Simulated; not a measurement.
# Na on W(100): change of the work function, part 3 of 4

How does Na on the hollow site change the work function of W(100) as the layer fills?

Plane-wave DFT, PBE, built-in PAW.

So far, work function, upper face (eV): step 2 (the clean slab) 4.14; step 3 (46 atoms, coverage 0.111 ML, cell 3x3) 3.19.

**4. The covered slab, k-mesh 6×6×1, coverage 0.25 ML**

System of this step: NaW20 (Na/W(100)). The cell holds 21 atoms: 20 W and 1 Na. Cell: a = 6.320 Å, b = 6.320 Å, c = 26.768 Å, α = 90.0°, β = 90.0°, γ = 90.0°. Vacuum lies along c.

Another coverage, to see how the dipoles act on each other as their distance changes.

Contents of input.yaml:

```yaml
crystal:
  lattice:
    - [6.32, 0.0, 0.0]
    - [0.0, 6.32, 0.0]
    - [0.0, 0.0, 26.7681334225]
  atoms:
    - { symbol: W, position: [0.0, 0.0, 0.3362206792] }
    - { symbol: W, position: [0.25, 0.25, 0.3952460873] }
    - { symbol: W, position: [0.0, 0.0, 0.4542404349] }
    - { symbol: W, position: [0.25, 0.25, 0.5156798089] }
    - { symbol: W, position: [0.0, 0.0, 0.569117244] }
    - { symbol: W, position: [0.0, 0.5, 0.3362206792] }
    - { symbol: W, position: [0.25, 0.75, 0.3952460873] }
    - { symbol: W, position: [0.0, 0.5, 0.4542404349] }
    - { symbol: W, position: [0.25, 0.75, 0.5156798089] }
    - { symbol: W, position: [0.0, 0.5, 0.569117244] }
    - { symbol: W, position: [0.5, 0.0, 0.3362206792] }
    - { symbol: W, position: [0.75, 0.25, 0.3952460873] }
    - { symbol: W, position: [0.5, 0.0, 0.4542404349] }
    - { symbol: W, position: [0.75, 0.25, 0.5156798089] }
    - { symbol: W, position: [0.5, 0.0, 0.569117244] }
    - { symbol: W, position: [0.5, 0.5, 0.3362206792] }
    - { symbol: W, position: [0.75, 0.75, 0.3952460873] }
    - { symbol: W, position: [0.5, 0.5, 0.4542404349] }
    - { symbol: W, position: [0.75, 0.75, 0.5156798089] }
    - { symbol: W, position: [0.5, 0.5, 0.569117244] }
    - { symbol: Na, position: [0.25, 0.25, 0.6637793208] }
kpoints:
  mp_grid: { grid: [6, 6, 1] }
hamiltonian:
  xc: pbe
scf:
  occupations: { method: fermi_dirac, width: 0.1 }
  convergence: { dr2_threshold: 1.0e-08 }
efield:
  axis: 3
  dipole_correction: true
  ramp_position: 0.97
  ramp_width: 0.06
relax:
  f_tol: 0.02
  max_steps: 60
  constraints: [{ sites: [0, 1, 5, 6, 10, 11, 15, 16] }]
output:
  dos: { projected: true, e_range: [-8, 4] }
  write_potential: true
  write_density: true
  volumetric_format: npy
  elf: true
```

Run with:

```console
dft run input.yaml --threads 4 --pin off --max-ram 16384MiB --backend cpu --events-out ev --progress --plain --runs-dir out
```

Numbers of over 12 decimals in the logs are rounded to 6 here.

What it wrote:

```text
[...]
Crystal: 21 atoms, lattice volume = 1069.183 Å³
Basis set: ecut = 420 eV, 20901 PW (Γ), exchange–correlation on 90×90×360 points (8 copies of the dense FFT grid, shifted against one another)
Bands: 174, of which v1, the nominal top of the filled ones, is band 145 counted from 1 (144 counted from 0)
Symmetry: 8 space group operations
[...]
k-points: 10 of 36
[...]
SCF iter   1: F=—  HF=-209163.357302 eV  |F-HF|=—  |Δ(HF+E_count)|=         —  Δρ=5.98e-3  dr2=2.07e0  ethr=1.77e-3  p=0.564 e·Å  D=9.55e-2 V/Å  ΔV_dip=-2.56 eV  dr2_dipole=5.63e-1  V_vac-E_F(+/−)=1.85/4.40 eV  ⟨swp⟩=10.1  Hψ=8568  notcnv=0  defer=2
[...]
SCF iter  10: F=-209163.219739 eV  HF=-209163.219739 eV  |F-HF|=9.02e-10  |Δ(HF+E_count)|=   2.46e-8  Δρ=4.15e-7  dr2=7.58e-9  ethr=3.46e-12  p=0.400 e·Å  D=6.76e-2 V/Å  ΔV_dip=-1.81 eV  dr2_dipole=7.81e-10  V_vac-E_F(+/−)=2.43/4.24 eV  ⟨swp⟩=12.9  Hψ=13576  notcnv=0
SCF 1 converged in 10 iterations: F = -209163.219739 eV  dr2 = 7.58e-9
[...]
relax step   1: F+E_penalty+E_count = -209163.21973930 eV  Δ(F+E_penalty+E_count) = +0.000e0 eV  max|allowed force component| = 1.759e-1 eV/Å  Δτ_max = 0.0000 Å  (10 SCF iters, accepted)
[...]
SCF iter   8: F=-209163.230483 eV  HF=-209163.230483 eV  |F-HF|=1.82e-8  |Δ(HF+E_count)|=   6.89e-8  Δρ=7.89e-7  dr2=9.95e-9  ethr=3.46e-12  p=0.384 e·Å  D=6.50e-2 V/Å  ΔV_dip=-1.74 eV  dr2_dipole=2.52e-10  V_vac-E_F(+/−)=2.50/4.24 eV  ⟨swp⟩=13.2  Hψ=14335  notcnv=0
SCF 2 converged in 8 iterations: F = -209163.230483 eV  dr2 = 9.95e-9
[...]
relax step   2: F+E_penalty+E_count = -209163.23048274 eV  Δ(F+E_penalty+E_count) = -1.074e-2 eV  max|allowed force component| = 2.913e-1 eV/Å  Δτ_max = 0.0383 Å  (8 SCF iters, accepted)
SCF iter   1: F=—  HF=-209163.251297 eV  |F-HF|=—  |Δ(HF+E_count)|=         —  Δρ=1.23e-3  dr2=1.28e-1  ethr=3.61e-4  p=0.384 e·Å  D=6.50e-2 V/Å  ΔV_dip=-1.74 eV  dr2_dipole=3.74e-2  V_vac-E_F(+/−)=2.51/4.25 eV  ⟨swp⟩=3.1  Hψ=2799  notcnv=0
[...]
SCF iter   8: F=-209163.247382 eV  HF=-209163.247382 eV  |F-HF|=6.98e-9  |Δ(HF+E_count)|=   2.23e-8  Δρ=4.91e-7  dr2=4.10e-9  ethr=3.46e-12  p=0.373 e·Å  D=6.32e-2 V/Å  ΔV_dip=-1.69 eV  dr2_dipole=4.78e-12  V_vac-E_F(+/−)=2.55/4.24 eV  ⟨swp⟩=12.1  Hψ=13455  notcnv=0
SCF 3 converged in 8 iterations: F = -209163.247382 eV  dr2 = 4.10e-9
relax step   3: F+E_penalty+E_count = -209163.24738237 eV  Δ(F+E_penalty+E_count) = -1.690e-2 eV  max|allowed force component| = 2.367e-1 eV/Å  Δτ_max = 0.0465 Å  (8 SCF iters, accepted)
[... from here on, the SCF cycles and remarks between the steps are left out ...]
relax step   4: F+E_penalty+E_count = -209163.29588051 eV  Δ(F+E_penalty+E_count) = -4.850e-2 eV  max|allowed force component| = 2.153e-1 eV/Å  Δτ_max = 0.1973 Å  (10 SCF iters, accepted)
relax step   5: F+E_penalty+E_count = -209163.25473271 eV  Δ(F+E_penalty+E_count) = +4.115e-2 eV  max|allowed force component| = 5.831e-1 eV/Å  Δτ_max = 0.1789 Å  (10 SCF iters, rejected (line search))
relax step   6: F+E_penalty+E_count = -209163.33129062 eV  Δ(F+E_penalty+E_count) = -3.541e-2 eV  max|allowed force component| = 2.064e-1 eV/Å  Δτ_max = 0.0454 Å  (10 SCF iters, accepted)
relax step   7: F+E_penalty+E_count = -209163.29830668 eV  Δ(F+E_penalty+E_count) = +3.298e-2 eV  max|allowed force component| = 2.921e-1 eV/Å  Δτ_max = 0.0975 Å  (10 SCF iters, rejected (line search))
relax step   8: F+E_penalty+E_count = -209163.33534605 eV  Δ(F+E_penalty+E_count) = -4.055e-3 eV  max|allowed force component| = 4.422e-1 eV/Å  Δτ_max = 0.0487 Å  (10 SCF iters, accepted)
relax step   9: F+E_penalty+E_count = -209163.34690039 eV  Δ(F+E_penalty+E_count) = -1.155e-2 eV  max|allowed force component| = 1.144e-1 eV/Å  Δτ_max = 0.0393 Å  (8 SCF iters, accepted)
relax step  10: F+E_penalty+E_count = -209163.34936359 eV  Δ(F+E_penalty+E_count) = -2.463e-3 eV  max|allowed force component| = 2.630e-2 eV/Å  Δτ_max = 0.0115 Å  (8 SCF iters, accepted)
SCF iter   1: F=—  HF=-209163.349887 eV  |F-HF|=—  |Δ(HF+E_count)|=         —  Δρ=5.49e-5  dr2=9.47e-5  ethr=1.32e-6  p=0.317 e·Å  D=5.37e-2 V/Å  ΔV_dip=-1.44 eV  dr2_dipole=5.90e-9  V_vac-E_F(+/−)=2.80/4.23 eV  ⟨swp⟩=2.0  Hψ=2256  notcnv=0
[...]
SCF iter   6: F=-209163.349408 eV  HF=-209163.349408 eV  |F-HF|=3.17e-9  |Δ(HF+E_count)|=   1.07e-8  Δρ=2.80e-7  dr2=1.89e-9  ethr=3.46e-12  p=0.317 e·Å  D=5.37e-2 V/Å  ΔV_dip=-1.44 eV  dr2_dipole=4.77e-11  V_vac-E_F(+/−)=2.79/4.23 eV  ⟨swp⟩=11.0  Hψ=12688  notcnv=0
SCF 11 converged in 6 iterations: F = -209163.349408 eV  dr2 = 1.89e-9
relax step  11: F+E_penalty+E_count = -209163.34940768 eV  Δ(F+E_penalty+E_count) = -4.409e-5 eV  max|allowed force component| = 2.099e-3 eV/Å  Δτ_max = 0.0009 Å  (6 SCF iters, accepted)
[...]
SCF converged after 6 iterations
Free energy (F): -209163.349408 eV
[...]
Internal energy: -209162.665158 eV  (E = F + TS)
E sigma→0 (E₀):  -209163.007283 eV
Entropy (-TS):   -0.684249 eV (-32.583 meV/atom)
Fermi energy:    4.414167 eV
Dipole field:    D = 0.053709 V/Å  (p = 0.317350 e·Å, saw-weighted, corrected)
Work function:   Φ+ = 2.7948 eV   Φ− = 4.2325 eV
[...]
--- Forces (eV/Å), atoms counted from 1 ---
  atom   1  W     -0.04364067    -0.04364067     1.29537147
  atom   2  W     -0.00000000     0.00000000    -1.10557215
  atom   3  W     -0.00000167    -0.00000167    -0.00097208
  atom   4  W      0.00000000     0.00000000     0.00149707
  atom   5  W     -0.00039190    -0.00039190    -0.00098865
  atom   6  W     -0.04364067     0.04364067     1.29537147
  atom   7  W     -0.00000000     0.00000000    -1.32265955
  atom   8  W     -0.00000167     0.00000167    -0.00097208
  atom   9  W     -0.00000000    -0.00000000     0.00209867
  atom  10  W     -0.00039190     0.00039190    -0.00098865
  atom  11  W      0.04364067    -0.04364067     1.29537147
  atom  12  W     -0.00000000     0.00000000    -1.32265955
  atom  13  W      0.00000167    -0.00000167    -0.00097208
  atom  14  W      0.00000000     0.00000000     0.00209867
  atom  15  W      0.00039190    -0.00039190    -0.00098865
  atom  16  W      0.04364067     0.04364067     1.29537147
  atom  17  W     -0.00000000    -0.00000000    -1.43226310
  atom  18  W      0.00000167     0.00000167    -0.00097208
  atom  19  W      0.00000000     0.00000000     0.00192165
  atom  20  W      0.00039190     0.00039190    -0.00098865
  atom  21  Na     0.00000000    -0.00000000     0.00197158
  max |Σ_I F_I| component: 7.63e-5 eV/Å
--- Band table (eV; the first three rows and the last of 10) ---
  k-point 0: bands = [... 141 lower, 4.3642, 4.4381, 4.4381, 4.5117, 4.5800, 4.5800, 4.6966, 5.2818, ... 25 higher]
  k-point 1: bands = [... 141 lower, 4.2186, 4.3406, 4.4415, 4.5526, 4.5629, 4.8433, 4.9452, 5.1254, ... 25 higher]
  k-point 2: bands = [... 141 lower, 4.2412, 4.3073, 4.4519, 4.6724, 4.6943, 4.7030, 4.7537, 4.8837, ... 25 higher]
  k-point 9: bands = [... 141 lower, 4.0536, 4.1965, 4.2017, 4.2017, 4.2031, 4.2237, 4.2727, 4.3318, ... 25 higher]
--- Relaxed structure (11 steps of the walk, 9 accepted, 0 SCFs on fresh bases) ---
  F+E_penalty+E_count = -209163.34940768 eV   max|allowed force component| = 2.099e-3 eV/Å
  atoms:
    - { symbol: W, position: [0.0, 0.0, 0.3362206792] }
    - { symbol: W, position: [0.250000, 0.250000, 0.3952460873] }
    - { symbol: W, position: [0.00317425, 0.00317425, 0.454689] }
    - { symbol: W, position: [0.250000, 0.250000, 0.519720] }
    - { symbol: W, position: [-0.023372, -0.023372, 0.570456] }
    - { symbol: W, position: [0.0, 0.500000, 0.3362206792] }
    - { symbol: W, position: [0.250000, 0.75, 0.3952460873] }
    - { symbol: W, position: [0.00317425, 0.496826, 0.454689] }
    - { symbol: W, position: [0.250000, 0.75, 0.515126] }
    - { symbol: W, position: [-0.023372, 0.523372, 0.570456] }
    - { symbol: W, position: [0.500000, 0.0, 0.3362206792] }
    - { symbol: W, position: [0.75, 0.250000, 0.3952460873] }
    - { symbol: W, position: [0.496826, 0.00317425, 0.454689] }
    - { symbol: W, position: [0.75, 0.250000, 0.515126] }
    - { symbol: W, position: [0.523372, -0.023372, 0.570456] }
    - { symbol: W, position: [0.500000, 0.500000, 0.3362206792] }
    - { symbol: W, position: [0.75, 0.75, 0.3952460873] }
    - { symbol: W, position: [0.496826, 0.496826, 0.454689] }
    - { symbol: W, position: [0.75, 0.75, 0.510920] }
    - { symbol: W, position: [0.523372, 0.523372, 0.570456] }
    - { symbol: Na, position: [0.250000, 0.250000, 0.653944] }
```

It took 8.9 min on 4 threads of Arm Neoverse V2, shared host; peak memory 4.4 GiB; 35 min of CPU time.

Relaxation path:

```
step  energy less that of the first step (eV)  largest force component (eV/Å)
   1                                   0.0000                          0.1759
   2                                  -0.0107                          0.2913
   3                                  -0.0276                          0.2367
   4                                  -0.0761                          0.2153
   5                                  -0.0350                          0.5831
   6                                  -0.1116                          0.2064
   7                                  -0.0786                          0.2921
   8                                  -0.1156                          0.4422
   9                                  -0.1272                          0.1144
  10                                  -0.1296                          0.0263
  11                                  -0.1297                          0.0021
```

Relaxation steps 5, 7 were tried and not accepted.

Forces are held to the 8 operations that the run works with; a distortion that breaks them can't arise in this run.

The atoms that moved most (Å):

```
atom      dx      dy      dz  length
Na21   0.000   0.000  -0.263   0.263
 W20   0.148   0.148   0.036   0.212
 W15   0.148  -0.148   0.036   0.212
 W10  -0.148   0.148   0.036   0.212
  W5  -0.148  -0.148   0.036   0.212
 W19   0.000   0.000  -0.127   0.127
  W4   0.000   0.000   0.108   0.108
  W3   0.020   0.020   0.012   0.031
```

Final coordinates:

```xyz
21
Lattice="6.3200 0.0000 0.0000 0.0000 6.3200 0.0000 0.0000 0.0000 26.7681" Properties=species:S:1:pos:R:3
W     0.0000    0.0000    9.0000
W     1.5800    1.5800   10.5800
W     0.0201    0.0201   12.1712
W     1.5800    1.5800   13.9119
W    -0.1477   -0.1477   15.2701
W     0.0000    3.1600    9.0000
W     1.5800    4.7400   10.5800
W     0.0201    3.1399   12.1712
W     1.5800    4.7400   13.7890
W    -0.1477    3.3077   15.2701
W     3.1600    0.0000    9.0000
W     4.7400    1.5800   10.5800
W     3.1399    0.0201   12.1712
W     4.7400    1.5800   13.7890
W     3.3077   -0.1477   15.2701
W     3.1600    3.1600    9.0000
W     4.7400    4.7400   10.5800
W     3.1399    3.1399   12.1712
W     4.7400    4.7400   13.6764
W     3.3077    3.3077   15.2701
Na    1.5800    1.5800   17.5049
```

This step gave:

```
energy at zero smearing        : -209163.0073 eV
work function, upper face      : 2.795 eV
work function, lower face      : 4.232 eV
dipole along the normal        : 0.3174 e·Å
step between the vacuum levels : -1.438 eV
```

The density of states has structure finer than the step of the table below, so its rows give means over 0.25 eV, whole bins alone (the curve runs from -8 to 1.98 eV). Peaks (eV: height): -3.970: 57.8, -3.010: 44.2, -2.920: 42.5, -2.500: 39.1, -2.410: 45.4, -2.290: 47.3, 0.030: 39.8.

The density of states by energy, zero at the Fermi level; means over each step:

```
energy (eV)  density of states (states/eV a cell)
      -7.75                                  1.35
      -7.50                                  1.27
      -7.25                                  1.38
      -7.00                                  2.02
      -6.75                                  4.17
      -6.50                                  2.44
      -6.25                                  4.41
      -6.00                                  6.92
      -5.75                                  5.85
      -5.50                                  9.83
      -5.25                                  13.5
      -5.00                                  14.8
      -4.75                                  15.1
      -4.50                                  12.5
      -4.25                                  21.3
      -4.00                                  31.9
      -3.75                                  16.3
      -3.50                                  12.1
      -3.25                                  12.5
      -3.00                                  33.0
      -2.75                                  25.5
      -2.50                                  27.7
      -2.25                                  27.3
      -2.00                                  20.2
      -1.75                                  28.0
      -1.50                                  21.8
      -1.25                                  17.4
      -1.00                                  18.4
      -0.75                                  16.2
      -0.50                                  25.2
      -0.25                                  22.6
       0.00                                  21.4
       0.25                                  17.6
       0.50                                  16.8
       0.75                                  17.0
       1.00                                  20.0
       1.25                                  30.0
       1.50                                  26.6
       1.75                                  26.0
```

Projected DOS per atom over height of the atomic layer and energy from the Fermi level. Layers: W4 W4 W4 W4 W4 Na from below.

Values in states/eV, 22 rows by 6 columns, each cell a mean:
```
1.51 1.17 1.15 1.22 1.13 0.31
1.89 1.03 1.29 0.98 1.40 0.53
1.18 0.51 0.81 0.44 1.11 0.26
1.37 0.43 0.58 0.40 1.20 0.19
2.15 0.44 0.56 0.52 1.38 0.15
1.92 0.65 0.41 0.70 1.62 0.20
0.93 0.61 0.45 0.63 1.34 0.39
1.17 0.84 0.84 0.78 1.16 0.24
1.28 1.02 1.23 0.97 1.37 0.21
1.59 1.28 1.39 1.14 1.41 0.04
1.09 1.60 1.35 1.60 1.03 0.02
0.51 1.05 0.84 1.13 0.80 0.03
0.58 0.99 0.74 0.87 0.57 0.03
1.25 1.42 1.12 1.36 1.19 0.05
0.41 0.67 0.93 0.83 0.66 0.04
0.32 0.80 1.16 0.85 0.39 0.02
0.20 0.57 0.77 0.62 0.25 0.01
0.17 0.39 0.44 0.42 0.20 0.01
0.11 0.21 0.18 0.21 0.12 0.01
0.10 0.20 0.19 0.19 0.11 0.01
0.02 0.08 0.12 0.08 0.03 0.00
0.02 0.08 0.12 0.09 0.03 0.00
```
Columns: height of the atomic layer (Å) from 9 to 17.5 (not evenly spaced); rows upwards: energy from the Fermi level (eV) from -7.96 to 1.95.

Electrostatic potential energy in the ca plane at fractional y = 0.250, with atoms of W and Na within 0.2 Å of it. With pseudopotentials it is smooth inside the atoms' cores, unlike the true potential.

Ten even steps from '0' (-59 eV) to '9' (9 eV), each cell a mean:
```
99999988999999989999999999999999999999999999
99998766799998666899999999999999999999999999
99997312589986212689999999999999999999999999
99985000279983000389999999999999999999999999
99985100279983000389999999999999999999999999
99997312589986212689999999999999999999999999
99998766899998667899999999999999999999999999
99999988999999989999999999999999999999999999
99999999999999999999999999999999999999999999
99999878899999878899999999999999999999999999
99998534689998534689999987789999999999999999
99986100379986200379999841378999999999999999
99985000269985000269999720168999999999999999
99986200379986200379999841378999999999999999
99998534689998534689999987789999999999999999
99999878899999888899999999999999999999999999
99999999999999999999999999999999999999999999
```
Columns run along c (16.0 Å, from fractional 0.31 to 0.91 of the cell; values clipped at the 3rd and 97th percentile), rows up along a (6.3 Å). Atoms in or near the plane, at fractional coordinates: W at (0.40, 0.25), W at (0.52, 0.25), W at (0.40, 0.75), W at (0.52, 0.75), Na at (0.65, 0.25).

ELF in the ca plane at fractional y = 0.250, with atoms of W and Na within 0.2 Å of it. It is the smooth field of the valence electrons, not physical close to the nuclei.

Values, 9 rows by 16 columns, each cell a mean:
```
0.41 0.40 0.25 0.42 0.43 0.26 0.36 0.35 0.36 0.31 0.16 0.04 0.01 0.00 0.00 0.00
0.39 0.36 0.54 0.34 0.34 0.54 0.37 0.37 0.31 0.28 0.13 0.03 0.00 0.00 0.00 0.00
0.39 0.35 0.49 0.34 0.32 0.49 0.38 0.37 0.31 0.27 0.12 0.03 0.00 0.00 0.00 0.00
0.41 0.38 0.29 0.39 0.42 0.30 0.34 0.35 0.34 0.32 0.16 0.04 0.01 0.00 0.00 0.00
0.41 0.44 0.31 0.46 0.44 0.32 0.42 0.40 0.33 0.11 0.08 0.06 0.01 0.00 0.00 0.00
0.41 0.37 0.42 0.37 0.39 0.40 0.35 0.42 0.17 0.31 0.04 0.05 0.02 0.00 0.00 0.00
0.38 0.35 0.42 0.33 0.28 0.43 0.41 0.29 0.28 0.46 0.13 0.04 0.02 0.00 0.00 0.00
0.40 0.36 0.51 0.35 0.36 0.49 0.38 0.39 0.19 0.42 0.05 0.05 0.02 0.00 0.00 0.00
0.41 0.43 0.27 0.45 0.44 0.29 0.39 0.42 0.28 0.06 0.06 0.06 0.01 0.00 0.00 0.00
```
Columns run along c (16.0 Å, from fractional 0.31 to 0.91 of the cell), rows up along a (6.3 Å). Atoms in or near the plane, at fractional coordinates: W at (0.40, 0.25), W at (0.52, 0.25), W at (0.40, 0.75), W at (0.52, 0.75), Na at (0.65, 0.25).

Valence density in the ca plane at fractional y = 0.250, with atoms of W and Na within 0.2 Å of it. It is the smooth field of the valence electrons, not physical close to the nuclei.

Ten steps, logarithmic in the rise over the least value, from '0' (0 e/Å³) to '9' (18 e/Å³), each cell a mean:
```
11122222222222222211100000000000000000000000
11122333222222343211100000000000000000000000
01123566422224666421100000000000000000000000
01124677632125777521100000000000000000000000
01124677632125777521100000000000000000000000
01123566422224666421100000000000000000000000
11122333222222333211100000000000000000000000
11122222222222222111100000000000000000000000
11122111222111111111110000000000000000000000
11122222222122222211110000000000000000000000
01122455322122455321100124210000000000000000
01124677531124677531100268730000000000000000
01124777631124677631100389840000000000000000
01124677531124677521100268730000000000000000
01122455322122455321100023210000000000000000
11122222222122222211110000000000000000000000
11122111222111111111110000000000000000000000
```
Columns run along c (16.0 Å, from fractional 0.31 to 0.91 of the cell), rows up along a (6.3 Å). Atoms in or near the plane, at fractional coordinates: W at (0.40, 0.25), W at (0.52, 0.25), W at (0.40, 0.75), W at (0.52, 0.75), Na at (0.65, 0.25).

The relaxation took 11 steps and lowered the energy by 0.13 eV; the largest force on the free atoms ends at 0.0021 eV/Å.

By hand: a sheet of dipoles makes a step −p/(ε₀A) in the electron's potential. With e/ε₀ = 180.95 V·Å, p = 0.3174 e·Å and A = 39.94 Å², that is −180.95 × (0.3174) / 39.94 = -1.438 eV, and the two vacuum levels of the run differ by -1.438 eV.

The covered face has 2.79 eV, -1.35 eV against the clean one; the bare back face has moved by -0.02 eV, a measure of how thin the slab is.

(Continued in part 4 of 4.)

[Logs are printed without paths, hosts, clocks, repeated set-up lines and the standing remarks that a program may print on its own settings, such as how far it seeks lower states.]

[Hosts, paths, dates, database ids (printed as entryN), source tags and the programs' standing remarks are cut or masked in the printed files.]

[Maps of the electrostatic potential energy from the program leave out the sawtooth potential of an applied field or a dipole correction, so their vacuum need not be flat; planar profiles and work functions include it.]

[The density of states shown here was stored with 400 of the rows of the run's finer table, so its peaks can read low, often by over a quarter, or be missed, and its means over a window can be off by a tenth or more.]
